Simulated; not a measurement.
Entries from a set of simulations; values are calculated unless marked as measured.

Simulated STM of 2H-VS2, 2 layers, AA. The cell holds 6 atoms: 4 S and 2 V. Its edges and angles: a = 3.088 Å, b = 3.088 Å, c = 26.161 Å, α = 90.0°, β = 90.0°, γ = 120.0°. Vacuum lies along c. The calculation used plane-wave DFT, LDA, built-in PAW; Tersoff-Hamann images (and 2 further levels or steps), with cutoff 420 eV, 24×24×1 k-mesh, smearing width 0.05 eV, surface 2H-VS2, 2 layers, AA, biases (-1.2, -2, -2.8, 1.2, 2, 2.8) V, heights (2.5, 4) Å in one of its runs. The work function is 6.27 eV. The filled states, sample bias -1.2 V, setpoint the mean density at 2.5 Å are corrugation 0.57 Å, highest over S, the filled states, sample bias -1.2 V, setpoint the mean density at 4 Å are corrugation 0.14 Å, highest over S and the filled states, sample bias -2 V, setpoint the mean density at 2.5 Å are corrugation 0.60 Å, highest over S. The filled states, sample bias -2 V, setpoint the mean density at 4 Å are corrugation 0.16 Å, highest over S and the filled states, sample bias -2.8 V, setpoint the mean density at 2.5 Å are corrugation 0.48 Å, highest over S. The filled states, sample bias -2.8 V, setpoint the mean density at 4 Å are corrugation 0.14 Å, highest over S and the empty states, sample bias +1.2 V, setpoint the mean density at 2.5 Å are corrugation 0.34 Å, highest over S. The empty states, sample bias +1.2 V, setpoint the mean density at 4 Å are corrugation 0.051 Å, highest over S. The empty states, sample bias +2 V, setpoint the mean density at 2.5 Å are corrugation 0.24 Å, highest over S and the empty states, sample bias +2 V, setpoint the mean density at 4 Å are corrugation 0.039 Å, highest over S. The empty states, sample bias +2.8 V, setpoint the mean density at 2.5 Å are corrugation 0.094 Å, highest over S and the empty states, sample bias +2.8 V, setpoint the mean density at 4 Å are corrugation 0.020 Å, highest 1.8 Å off the nearest upper atom (S). It took 4 runs, 7.2 min in all on 2 threads of Arm Neoverse N1, shared host (the runs of this entry). The bright spots lie over S in the filled states and over S or, by bias and height, over a site between the upper atoms in the empty states, with corrugations from 0.020 to 0.60 Å. Between 3 and 5 Å the density falls as exp(−2κz) with κ from 1.15 to 1.48 Å⁻¹, so the current drops by a factor of 10 to 19 per ångström. The program's warnings: xc potential rough in thin density. The first relaxation ran with spin and lost its moment, and the later runs have none; other magnetic states were not tried.

```xyz
6
Lattice="3.0883 0.0000 0.0000 -1.5441 2.6745 0.0000 0.0000 0.0000 26.1614" Properties=species:S:1:pos:R:3
S     0.0000    1.7830    8.5000
V     0.0000    0.0000    9.9803
S     0.0000    1.7830   11.4361
S     0.0000    1.7830   14.7252
V     0.0000    0.0000   16.1810
S     0.0000    1.7830   17.6614
```

[Logs are printed without paths, hosts, clocks, repeated set-up lines and the standing remarks that a program may print on its own settings, such as how far it seeks lower states.]

[Hosts, paths, dates, database ids (printed as entryN), source tags and the programs' standing remarks are cut or masked in the printed files.]
